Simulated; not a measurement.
# Pt wire along [100], 7 atoms a period: bands by functional and under strain

What gap, if any, does the Pt wire along [100], 7 atoms a period have, and how does it change with the functional and under strain?

Main program and level: unnamed code; DFT PBE, plane waves, PAW; relaxation of a wire's period, in the first sound run; inputs show where later runs differ.

### Step 1. Set-up

The cell holds 7 atoms: 7 Pt. Its edges and angles: a = 10.770 Å, b = 10.770 Å, c = 3.970 Å, α = 90.0°, β = 90.0°, γ = 90.0°. Vacuum lies along a and b. The structure's axis is c.

### Step 2. Relaxation of atoms and period

Band widths follow the bond lengths, so the wire is relaxed first. The atoms and the third cell vector are free; the box across stays fixed as vacuum. Moments are seeded so that a magnetic state can form if it lies lower. A Fermi-Dirac smearing is set since the result may be a metal. The pressure printed is a third of the stress's trace over the whole box, vacuum included; only the stress along the axis is relaxed.

Contents of input.yaml:

```yaml
crystal:
  lattice:
    - [10.77, 0.0, 0.0]
    - [0.0, 10.77, 0.0]
    - [0.0, 0.0, 3.97]
  atoms:
    - { symbol: Pt, position: [0.315691736, 0.684308264, 0.0], spin: 0.48 }
    - { symbol: Pt, position: [0.5, 0.5, 0.0], spin: 0.48 }
    - { symbol: Pt, position: [0.684308264, 0.684308264, 0.0], spin: 0.48 }
    - { symbol: Pt, position: [0.315691736, 0.5, 0.5], spin: 0.48 }
    - { symbol: Pt, position: [0.5, 0.315691736, 0.5], spin: 0.48 }
    - { symbol: Pt, position: [0.5, 0.684308264, 0.5], spin: 0.48 }
    - { symbol: Pt, position: [0.684308264, 0.5, 0.5], spin: 0.48 }
magnetization:
  spin_polarized: true
kpoints:
  mp_grid: { grid: [1, 1, 21] }
scf:
  occupations: { method: fermi_dirac, width: 0.05 }
hamiltonian:
  xc: pbe
relax:
  cell: { fix: [a, b, alpha, beta, gamma] }
  max_steps: 60
```

Started as:

```bash
$ dft run input.yaml --threads 8 --pin off --max-ram 16384MiB --backend cpu --events-out ev --progress --plain --runs-dir out
```

Numbers of over 12 decimals in the logs are rounded to 6 here.

What it wrote:

```text
Engine: dft, aarch64-unknown-linux-gnu
Pseudopotentials: kind: paw
Pseudopotential: Pt, paw, valence charge 18, recommended cutoff 420 eV (normal), Pt.paw
Functional definition: PBE
  parameter kappa = 0.804
  parameter beta = 0.066725
  exchange = pbe_x(kappa = kappa, mu = beta*pi^2/3)
  correlation = pbe_c(beta = beta)
Crystal: 7 atoms, lattice volume = 460.492 Å³
Basis set: ecut = 420 eV, 9017 PW (Γ), exchange–correlation on 144×144×54 points (8 copies of the dense FFT grid, shifted against one another)
Bands: 78, of which v1, the nominal top of the filled ones, is band 63 counted from 1 (62 counted from 0)
Symmetry: 4 space group operations
Space group: Pmm2 (ITA 25), of the structure as read, at distance tolerance 7.7e-5 Å
Magnetic group: BNS 25.57 (UNI 155), of the structure as read, at distance tolerance 7.7e-5 Å
k-points: 11 of 21
Non-local potential: Pt, projectors of the file, l = 0: 3, l = 1: 2, l = 2: 2, l = 3: 1
PAW form: soft (Blöchl's): semilocal exchange-correlation on the pseudo side does not see the compensation charge
PAW one-centre angular grid: Pt, 590 points (default); XC on 64 Gauss nodes
Initial density: superposition of atomic densities (neutral atoms: chi_scale 0, normalization atom)
Starting moments: Σ|m| = 3.36 μB on 7 of 7 sites
Initial wavefunctions: pseudopotential atomic-orbital guess
Functional: x = pbe(κ = 0.804, μ = 0.219515), c = pbe(β = 0.066725)
SCF iter   1: F=—  HF=-87650.645164 eV  |F-HF|=—  |Δ(HF+E_count)|=         —  Δρ=1.64e-2 (↑1.39e-2 ↓1.64e-2)  dr2=5.27e0  dr2_m=4.48e-2  M=3.065 μB ∫|m|=3.071 μB  β_m=0.30  ethr=3.10e-3  ⟨swp⟩=6.2  Hψ=6302  notcnv=0  defer=29
Mixer restart at iter 1: flushing history
preconditioner: auto → LDOS  [metal: Δε(μ)=0.009 eV  Ē_g=5.668 eV  σ=0.050 eV  W_gap=0.05  n_scr=86 (ndim 8)  ℏωp=14.5 eV  f_vac=0.604  D(μ)=20.43/eV (n_scr^D=166)]
spin=Collinear: LDOS preconditioning applied to the charge; magnetization (m = ρ↑ − ρ↓) channel mixes plain (no charge-response kernel on spin).
SCF iter   2: F=—  HF=-87649.710894 eV  |F-HF|=—  |Δ(HF+E_count)|=   9.34e-1  Δρ=9.45e-3 (↑7.53e-3 ↓9.45e-3)  dr2=1.11e0  dr2_m=2.61e-2  M=3.058 μB ∫|m|=3.078 μB  β_m=0.41  ethr=3.10e-3  ⟨swp⟩=2.0  Hψ=2946  notcnv=0  defer=111
SCF iter   3: F=—  HF=-87649.820759 eV  |F-HF|=—  |Δ(HF+E_count)|=   1.10e-1  Δρ=3.77e-3 (↑3.08e-3 ↓3.77e-3)  dr2=9.10e-2  dr2_m=9.06e-3  M=3.052 μB ∫|m|=3.106 μB  β_m=0.56  ethr=8.81e-4  ⟨swp⟩=2.0  Hψ=2697  notcnv=0  defer=111
SCF iter   4: F=—  HF=-87649.910525 eV  |F-HF|=—  |Δ(HF+E_count)|=         —  Δρ=2.07e-3 (↑1.60e-3 ↓2.07e-3)  dr2=1.76e-2  dr2_m=1.15e-2  M=3.125 μB ∫|m|=3.214 μB  β_m=0.56  ethr=7.22e-5  ⟨swp⟩=2.3  Hψ=2931  notcnv=0  defer=116
SCF iter   5: F=—  HF=-87649.916267 eV  |F-HF|=—  |Δ(HF+E_count)|=   5.74e-3  Δρ=1.05e-3 (↑9.40e-4 ↓1.05e-3)  dr2=3.77e-3  dr2_m=3.73e-3  M=3.164 μB ∫|m|=3.267 μB  β_m=0.78  ethr=1.40e-5  ⟨swp⟩=1.9  Hψ=2379  notcnv=0  defer=116
SCF iter   6: F=—  HF=-87649.917972 eV  |F-HF|=—  |Δ(HF+E_count)|=   1.71e-3  Δρ=2.22e-4 (↑2.22e-4 ↓1.99e-4)  dr2=2.88e-4  dr2_m=1.34e-4  M=3.218 μB ∫|m|=3.337 μB  β_m=0.83  ethr=2.99e-6  ⟨swp⟩=2.0  Hψ=2642  notcnv=0  defer=116
SCF iter   7: F=—  HF=-87649.918033 eV  |F-HF|=—  |Δ(HF+E_count)|=   6.05e-5  Δρ=8.18e-5 (↑8.18e-5 ↓7.50e-5)  dr2=1.35e-4  dr2_m=1.07e-5  M=3.230 μB ∫|m|=3.351 μB  β_m=0.72  ethr=2.28e-7  ⟨swp⟩=2.0  Hψ=2934  notcnv=0  defer=116
SCF iter   8: F=—  HF=-87649.918012 eV  |F-HF|=—  |Δ(HF+E_count)|=   2.13e-5  Δρ=3.34e-5 (↑2.26e-5 ↓3.34e-5)  dr2=9.73e-6  dr2_m=2.08e-6  M=3.234 μB ∫|m|=3.356 μB  β_m=0.71  ethr=1.07e-7  ⟨swp⟩=2.0  Hψ=2502  notcnv=0  defer=116
SCF iter   9: F=—  HF=-87649.918012 eV  |F-HF|=—  |Δ(HF+E_count)|=   8.45e-7  Δρ=1.37e-5 (↑9.29e-6 ↓1.37e-5)  dr2=4.81e-7  dr2_m=4.22e-7  M=3.236 μB ∫|m|=3.358 μB  β_m=0.83  ethr=7.72e-9  ⟨swp⟩=2.2  Hψ=2781  notcnv=0  defer=116
SCF iter  10: F=—  HF=-87649.918013 eV  |F-HF|=—  |Δ(HF+E_count)|=   8.56e-7  Δρ=4.79e-6 (↑3.30e-6 ↓4.79e-6)  dr2=1.97e-7  dr2_m=3.97e-8  M=3.237 μB ∫|m|=3.359 μB  β_m=0.82  ethr=3.82e-10  ⟨swp⟩=3.1  Hψ=3827  notcnv=0  defer=116
SCF iter  11: F=—  HF=-87649.918013 eV  |F-HF|=—  |Δ(HF+E_count)|=   3.74e-8  Δρ=2.63e-6 (↑1.61e-6 ↓2.63e-6)  dr2=7.51e-8  dr2_m=1.16e-8  M=3.237 μB ∫|m|=3.360 μB  β_m=0.77  ethr=1.56e-10  ⟨swp⟩=2.0  Hψ=2900  notcnv=0  defer=116
SCF iter  12: F=—  HF=-87649.918013 eV  |F-HF|=—  |Δ(HF+E_count)|=   6.14e-9  Δρ=1.22e-6 (↑7.46e-7 ↓1.22e-6)  dr2=1.76e-8  dr2_m=2.07e-9  M=3.237 μB ∫|m|=3.360 μB  β_m=0.71  ethr=5.96e-11  ⟨swp⟩=2.2  Hψ=5950  notcnv=0
SCF iter  13: F=-87649.918013 eV  HF=-87649.918013 eV  |F-HF|=5.82e-10  |Δ(HF+E_count)|=   1.05e-9  Δρ=4.06e-7 (↑3.60e-7 ↓4.06e-7)  dr2=1.50e-9  dr2_m=3.34e-10  M=3.237 μB ∫|m|=3.360 μB  ethr=1.39e-11  ⟨swp⟩=3.0  Hψ=3969  notcnv=0
SCF 1 converged in 13 iterations: F = -87649.918013 eV  dr2 = 1.50e-9
  greatest PAW one-centre occupation: 1.000 electrons in one spin orbital (limit 2), on the Pt atom at site 1 (counted from 0), in its partial waves of l = 0
relax step   1: F+E_penalty+E_count = -87649.91801337 eV  Δ(F+E_penalty+E_count) = +0.000e0 eV  max|allowed force component| = 1.998e0 eV/Å  Δτ_max = 0.0000 Å  P = -4.217 GPa  Ω = 460.492 Å³  fix = [a, b, alpha, beta, gamma]  reactions: a -3.602, b -3.332 GPa  (13 SCF iters, dr2 threshold 1.00e-7 eV, accepted)
Crystal: 7 atoms, lattice volume = 444.688 Å³
Basis set: ecut = 420 eV, 8705 PW (Γ), exchange–correlation on 144×144×54 points (8 copies of the dense FFT grid, shifted against one another)
Initial density: handed on by an earlier stage of this run
Starting moments: Σ|m| = 3.36 μB on 7 of 7 sites; this step starts from the density that it was given
Initial wavefunctions: those handed on with the density
iter 1 solved again at ethr=4.20e-4 eV; its pass at ethr=3.10e-3 eV (dr2=5.29e-1 eV) is discarded
SCF iter   1: F=—  HF=-87650.849505 eV  |F-HF|=—  |Δ(HF+E_count)|=         —  Δρ=8.51e-3 (↑8.51e-3 ↓8.11e-3)  dr2=5.26e-1  dr2_m=9.73e-2  M=2.418 μB ∫|m|=2.522 μB  β_m=0.30  ethr=4.20e-4  ⟨swp⟩=3.3  Hψ=8155  notcnv=0
preconditioner: auto → LDOS  [metal: Δε(μ)=0.012 eV  Ē_g=6.198 eV  σ=0.050 eV  W_gap=0.06  n_scr=86 (ndim 8)  ℏωp=14.7 eV  f_vac=0.630  D(μ)=16.49/eV (n_scr^D=134)]
spin=Collinear: LDOS preconditioning applied to the charge; magnetization (m = ρ↑ − ρ↓) channel mixes plain (no charge-response kernel on spin).
SCF iter   2: F=—  HF=-87650.787499 eV  |F-HF|=—  |Δ(HF+E_count)|=   6.20e-2  Δρ=5.71e-3 (↑5.60e-3 ↓5.71e-3)  dr2=1.94e-1  dr2_m=5.02e-2  M=2.413 μB ∫|m|=2.513 μB  β_m=0.55  ethr=4.17e-4  ⟨swp⟩=2.0  Hψ=1996  notcnv=0
[...]
relax step  14: F+E_penalty+E_count = -87653.72933033 eV  Δ(F+E_penalty+E_count) = -4.997e-3 eV  max|allowed force component| = 6.252e-2 eV/Å  Δτ_max = 0.0294 Å  P = +0.077 GPa  Ω = 305.530 Å³  energy of the carried Pulay correction = +1.777e-2 eV  fix = [a, b, alpha, beta, gamma]  reactions: a +0.111, b +0.107 GPa  (9 SCF iters, dr2 threshold 7.00e-7 eV, accepted)
relax step  15: F+E_penalty+E_count = -87653.72967553 eV  Δ(F+E_penalty+E_count) = -3.452e-4 eV  max|allowed force component| = 5.970e-3 eV/Å  Δτ_max = 0.0055 Å  P = +0.049 GPa  Ω = 305.484 Å³  energy of the carried Pulay correction = +1.778e-2 eV  fix = [a, b, alpha, beta, gamma]  reactions: a +0.100, b +0.038 GPa  (8 SCF iters, dr2 threshold 2.44e-7 eV, accepted)
Basis set: ecut = 420 eV, 6005 PW (Γ), exchange–correlation on 144×144×36 points (8 copies of the dense FFT grid, shifted against one another)
Initial wavefunctions: pseudopotential atomic-orbital guess (no wavefunctions were taken with the density)
iter 1 solved again at ethr=1.22e-6 eV; its pass at ethr=3.10e-3 eV (dr2=1.54e-3 eV) is discarded
SCF iter   1: F=—  HF=-87653.718375 eV  |F-HF|=—  |Δ(HF+E_count)|=         —  Δρ=1.95e-4 (↑1.95e-4 ↓1.95e-4)  dr2=1.05e-4  dr2_m=3.09e-10  M=0.000 μB ∫|m|=0.000 μB  β_m=0.65  ethr=1.22e-6  ⟨swp⟩=4.1  Hψ=12190  notcnv=0
preconditioner: auto → LDOS  [metal: Δε(μ)=0.065 eV  Ē_g=6.971 eV  σ=0.050 eV  W_gap=0.31  n_scr=24 (ndim 8)  ℏωp=17.8 eV  f_vac=0.527  D(μ)=10.72/eV (n_scr^D=70)]
spin=Collinear: LDOS preconditioning applied to the charge; magnetization (m = ρ↑ − ρ↓) channel mixes plain (no charge-response kernel on spin).
SCF iter   2: F=—  HF=-87653.718970 eV  |F-HF|=—  |Δ(HF+E_count)|=   5.95e-4  Δρ=6.53e-5 (↑6.53e-5 ↓6.53e-5)  dr2=9.18e-6  dr2_m=1.84e-10  M=0.000 μB ∫|m|=0.000 μB  β_m=0.53  ethr=8.34e-8  ⟨swp⟩=2.0  Hψ=3074  notcnv=0
SCF iter   3: F=—  HF=-87653.718983 eV  |F-HF|=—  |Δ(HF+E_count)|=   1.32e-5  Δρ=2.62e-5 (↑2.62e-5 ↓2.62e-5)  dr2=1.39e-6  dr2_m=9.65e-11  M=0.000 μB ∫|m|=0.000 μB  β_m=0.60  ethr=7.29e-9  ⟨swp⟩=2.0  Hψ=2482  notcnv=0
SCF iter   4: F=—  HF=-87653.718986 eV  |F-HF|=—  |Δ(HF+E_count)|=   3.05e-6  Δρ=3.84e-6 (↑3.83e-6 ↓3.84e-6)  dr2=1.56e-7  dr2_m=3.63e-11  M=0.000 μB ∫|m|=0.000 μB  β_m=0.64  ethr=1.10e-9  ⟨swp⟩=2.1  Hψ=2758  notcnv=0
SCF iter   5: F=—  HF=-87653.718986 eV  |F-HF|=—  |Δ(HF+E_count)|=   5.91e-8  Δρ=1.72e-6 (↑1.69e-6 ↓1.72e-6)  dr2=3.24e-8  dr2_m=1.77e-11  M=0.000 μB ∫|m|=0.000 μB  β_m=0.66  ethr=1.24e-10  ⟨swp⟩=2.0  Hψ=2518  notcnv=0
SCF iter   6: F=—  HF=-87653.718986 eV  |F-HF|=—  |Δ(HF+E_count)|=   1.63e-8  Δρ=7.98e-7 (↑7.73e-7 ↓7.98e-7)  dr2=6.66e-9  dr2_m=7.31e-12  M=0.000 μB ∫|m|=0.000 μB  β_m=0.68  ethr=2.57e-11  ⟨swp⟩=2.0  Hψ=2504  notcnv=0
SCF iter   7: F=—  HF=-87653.718986 eV  |F-HF|=—  |Δ(HF+E_count)|=  9.17e-10  Δρ=2.42e-7 (↑2.29e-7 ↓2.42e-7)  dr2=1.21e-9  dr2_m=2.55e-12  M=0.000 μB ∫|m|=0.000 μB  β_m=0.62  ethr=5.28e-12  ⟨swp⟩=2.3  Hψ=2524  notcnv=0
SCF iter   8: F=—  HF=-87653.718986 eV  |F-HF|=—  |Δ(HF+E_count)|=  1.16e-10  Δρ=6.72e-8 (↑5.85e-8 ↓6.72e-8)  dr2=5.05e-11  dr2_m=1.10e-12  M=0.000 μB ∫|m|=0.000 μB  β_m=0.68  ethr=1.00e-12  ⟨swp⟩=2.0  Hψ=2524  notcnv=0
SCF iter   9: F=-87653.718986 eV  HF=-87653.718986 eV  |F-HF|=4.37e-11  |Δ(HF+E_count)|=  5.82e-11  Δρ=2.94e-8 (↑2.52e-8 ↓2.94e-8)  dr2=1.68e-11  dr2_m=2.15e-13  M=0.000 μB ∫|m|=0.000 μB  ethr=1.00e-12  ⟨swp⟩=3.0  Hψ=5692  notcnv=0
the starting moments were not kept: the SCF closed with an absolute magnetisation of 2.5e-6 μB, where they sum to 3.36 μB in size (7 sites). That is at most 0.1 of that sum. Measured as dr2_m measures the in/out step, that magnetisation stands 7.3e-13 eV from none, at or under the dr2_threshold of 7.0e-11 eV: it is no larger than a step whose dr2_m would equal this threshold.
SCF 16 converged in 9 iterations: F = -87653.718986 eV  dr2 = 1.68e-11
relax step  16: F+E_penalty+E_count = -87653.71898606 eV  Δ(F+E_penalty+E_count) = +1.069e-2 eV  max|allowed force component| = 6.795e-3 eV/Å  Δτ_max = 0.0000 Å  P = +0.049 GPa  Ω = 305.484 Å³  fix = [a, b, alpha, beta, gamma]  reactions: a +0.099, b +0.039 GPa  stress off target by 8.03e-3 GPa on what of the cell is left free  SCF on the basis re-selected at this cell (its energy is not comparable with the rows above)  (9 SCF iters)
basis re-selected at this cell: Δ(F+E_penalty+E_count) = +1.069e-2 eV, ΔP = -0.000 GPa vs the last step (what re-selecting the basis moved, of the pressure what is left beyond the Pulay correction that the steps carried, after the strain that the cell walked since its last selection, with what the two solves' SCF thresholds leave and, on support functions, any second-order correction that the steps lacked; it is no measure of the basis error at this ecutwfc). The dense FFT grid was sized anew with the basis: this SCF ran on 72×72×18 points, the steps before it on 72×72×27, so part of this shift can come from that change (see relax.cell in the input reference). [rest of the remark cut]
SCF converged after 9 iterations
Magnetization: 0.0000 μB (63.0000 up, 63.0000 down)
Absolute magnetization: 0.0000 μB (∫|ρ↑−ρ↓|, with the PAW one-centre terms)
Spin contamination: 0.0000 ħ² per cell (⟨S²⟩ above its minimum at these occupations)
Per-site moments (μB) at R_I (Å): [(4.1365537269517145e-8, 1.086377), (3.0417791406745026e-7, 1.086377), (4.1365537249564344e-8, 1.086377), (-1.0256869762920024e-7, 1.086377), (5.33608430889481e-7, 1.086377), (5.657176546532728e-7, 1.086377), (-1.0256869760513116e-7, 1.086377)]
Free energy (F): -87653.718986 eV
Harris-Foulkes:  -87653.718986 eV  (|F-HF|=4.37e-11)
Internal energy: -87653.626340 eV  (E = F + TS)
E sigma→0 (E₀):  -87653.672663 eV
Entropy (-TS):   -0.092646 eV (-13.235 meV/atom)
Fermi energy:    4.423996 eV
--- Per-component energies (eV) ---
  E_band       = -3203.591024
  E_kinetic    = 4459.743901
  E_local      = -53993.110814  (includes V_loc(G=0)·N_el)
  E_nonlocal   = 1405.504555
  E_hartree    = 24528.230715
  E_xc         = -1823.535146
  E_vxc        = -2106.991172  (∫ρ·V_xc dr)
  E_paw        = -66181.147071  (= ΣΔE_a)
  E_vpaw       = -2025.199908  (= ΣTr[D̂ρ^β])
  E_aug_tail   = 0.001354  (compensation charges beyond the density's cutoff)
  E_ewald      = 3950.686167
  E_smearing   = -0.092646  (= −TS)
  E_closure    = -0.000000  (closes the sum)
  Σ components = -87653.718986   (vs F -87653.718986, Δ=0.00e0)
--- Forces (eV/Å), atoms counted from 1 ---
  atom   1  Pt    -0.00368745     0.00332386     0.00000000
  atom   2  Pt     0.00000000    -0.00062739     0.00000000
  atom   3  Pt     0.00368745     0.00332386     0.00000000
  atom   4  Pt    -0.00679472    -0.00416299     0.00000000
  atom   5  Pt     0.00000000     0.00105236     0.00000000
  atom   6  Pt     0.00000000     0.00126177     0.00000000
  atom   7  Pt     0.00679472    -0.00416299     0.00000000
  max |Σ_I F_I| component: 8.48e-6 eV/Å
--- Stress (GPa, compression-positive) ---
        0.099404       0.000000       0.000000
        0.000000       0.038768       0.000000
        0.000000       0.000000       0.008033
  P = ⅓ Tr σ = 0.0487 GPa (0.487 kbar)
--- Relaxed structure (15 steps of the walk, 14 accepted, 1 SCFs on fresh bases) ---
  F+E_penalty+E_count = -87653.71898606 eV   max|allowed force component| = 6.795e-3 eV/Å   (the final SCF, on the basis selected at the relaxed cell)
  cell:  # Å, volume = 305.4836 Å³
    - [10.77, 0.0, 0.0]
    - [0.0, 10.77, 0.0]
    - [0.0, 0.0, 2.633640]
  atoms:
    - { symbol: Pt, position: [0.286930, 0.687248, 0.0] }
    - { symbol: Pt, position: [0.5, 0.517772, 0.0] }
    - { symbol: Pt, position: [0.713070, 0.687248, 0.0] }
    - { symbol: Pt, position: [0.287451, 0.464707, 0.5] }
    - { symbol: Pt, position: [0.5, 0.302710, 0.5] }
    - { symbol: Pt, position: [0.5, 0.744225, 0.5] }
    - { symbol: Pt, position: [0.712549, 0.464707, 0.5] }
```

Run time: 4.2 min. Hardware: 8 threads of Arm Neoverse V1, shared host; peak memory 1.8 GiB; 33 min of CPU time.

Relaxation path:

| step | energy less that of the first step (eV) | largest force component (eV/Å) | pressure (GPa) | volume (Å³) |
| --- | --- | --- | --- | --- |
| 1 | 0.0000 | 1.9980 | -4.22 | 460.49 |
| 2 | -0.8689 | 1.1645 | 1.95 | 444.69 |
| 3 | -1.1430 | 0.4778 | -0.53 | 439.96 |
| 4 | -1.3006 | 0.1836 | -0.43 | 424.53 |
| 5 | -1.4801 | 0.3623 | -0.10 | 402.06 |
| 6 | -1.6897 | 0.4086 | -0.07 | 379.60 |
| 7 | -2.0683 | 0.5989 | -0.01 | 357.12 |
| 8 | -2.7673 | 0.7920 | 0.08 | 334.56 |
| 9 | -3.5340 | 0.8735 | 0.90 | 312.80 |
| 10 | -3.7112 | 0.2444 | 1.07 | 298.54 |
| 11 | -3.5503 | 0.9285 | -2.44 | 313.49 |
| 12 | -3.7876 | 0.1427 | 0.17 | 303.48 |
| 13 | -3.8063 | 0.1623 | 0.06 | 304.23 |
| 14 | -3.8113 | 0.0625 | 0.08 | 305.53 |
| 15 | -3.8117 | 0.0060 | 0.05 | 305.48 |
| 16* | -3.8010 | 0.0068 | 0.05 | 305.48 |

Relaxation steps marked * repeat the geometry before them on a plane-wave basis chosen anew for their cell, so energy and pressure can jump there. Relaxation step 11 was tried and not accepted.

Forces are held to the 4 operations that the run works with; a distortion that breaks them can't arise in this run.

| cell as run | before | after | change |
| --- | --- | --- | --- |
| c (Å) | 3.970 | 2.634 | -33.7 % |

The atoms that moved most (Å, along periodic axes as changes of fractional coordinates times the final cell, across vacuum about the mean position):

| atom | dx | dy | dz | length |
| --- | --- | --- | --- | --- |
| Pt6 | 0.000 | 0.645 | 0.000 | 0.645 |
| Pt4 | -0.304 | -0.380 | 0.000 | 0.487 |
| Pt7 | 0.304 | -0.380 | 0.000 | 0.487 |
| Pt3 | 0.310 | 0.032 | 0.000 | 0.311 |
| Pt1 | -0.310 | 0.032 | 0.000 | 0.311 |
| Pt2 | 0.000 | 0.191 | 0.000 | 0.191 |
| Pt5 | 0.000 | -0.140 | 0.000 | 0.140 |

Numbers from this step:

```
energy at zero smearing    : -87653.6727 eV
cell length along the wire : 2.634 Å
```

The cell's length comes to 2.634 Å with no moment. That is -34 % against the start, more than a small adjustment. 9 contacts a cell pass between under 1.1 and over 1.27 times the sum of covalent radii, so the wire has rearranged from the shape that names it.

[end of part 1 of 4]

[Logs are printed without paths, hosts, clocks, repeated set-up lines and the standing remarks that a program may print on its own settings, such as how far it seeks lower states.]

[Hosts, paths, dates, database ids (printed as entryN), source tags and the programs' standing remarks are cut or masked in the printed files.]
